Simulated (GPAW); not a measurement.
## STM contrast on 1T-SiS2 monolayer

The cell holds 3 atoms: 2 S and 1 Si. Its edges and angles: a = 3.303 Å, b = 3.303 Å, c = 18.654 Å, α = 90.0°, β = 90.0°, γ = 120.0°. Vacuum lies along c.

```xyz
3
Lattice="3.3025 0.0000 0.0000 -1.6513 2.8601 0.0000 0.0000 0.0000 18.6535" Properties=species:S:1:pos:R:3
S     1.6513    0.9534    8.0000
Si    0.0000    0.0000    9.3267
S     0.0000    1.9067   10.6535
```

```
method                                                                           : GPAW, PAW setups; slab in vacuum (and 1 further level or step)
program                                                                          : GPAW 26.7.0
settings of one run                                                              : mode pw, cutoff 400 eV, PBE, k mesh (12, 12), fermi-dirac smearing, smearing width 0.05 eV, nbands 200, dipole on, probe 5.8 Å, height 4 Å, vac 8 Å, STM (-0.5, 0.5) V
cost                                                                             : 3 runs, 3.4 min in all on 1 thread of Intel Xeon Platinum 8375C at 2.90GHz (Ice Lake), shared host (the runs of this entry)
notes                                                                            : The layer’s cell and atoms come from the relaxation; spin-orbit coupling and temperature are left out.
work function, both faces (Fermi level placed in the gap by the smearing)        : 5.76 eV
ionisation energy from the upper face (highest filled level on the mesh)         : 6.48 eV
electron affinity from the upper face (lowest empty Kohn-Sham level on the mesh) : 5.09 eV
dipole along the normal                                                          : -7.3e-5 e Å, near the numerical noise
```

With plane waves and PBE the ionisation energy from the upper face is 6.48 eV and the Kohn-Sham electron affinity 5.09 eV. The levels nearest the Fermi level on the mesh lie 1.40 eV apart, so the slab is gapped there: the smearing puts the Fermi level inside the gap, and from either face the ionisation energy is the work function plus 0.72 eV. Both are Kohn-Sham levels on the mesh, and semilocal gaps are too small, so the affinity tends to come out too large and the ionisation energy too small.

[Logs are printed without paths, hosts, clocks, repeated set-up lines and the standing remarks that a program may print on its own settings, such as how far it seeks lower states.]

[Hosts, paths, dates, database ids (printed as entryN), source tags and the programs' standing remarks are cut or masked in the printed files.]
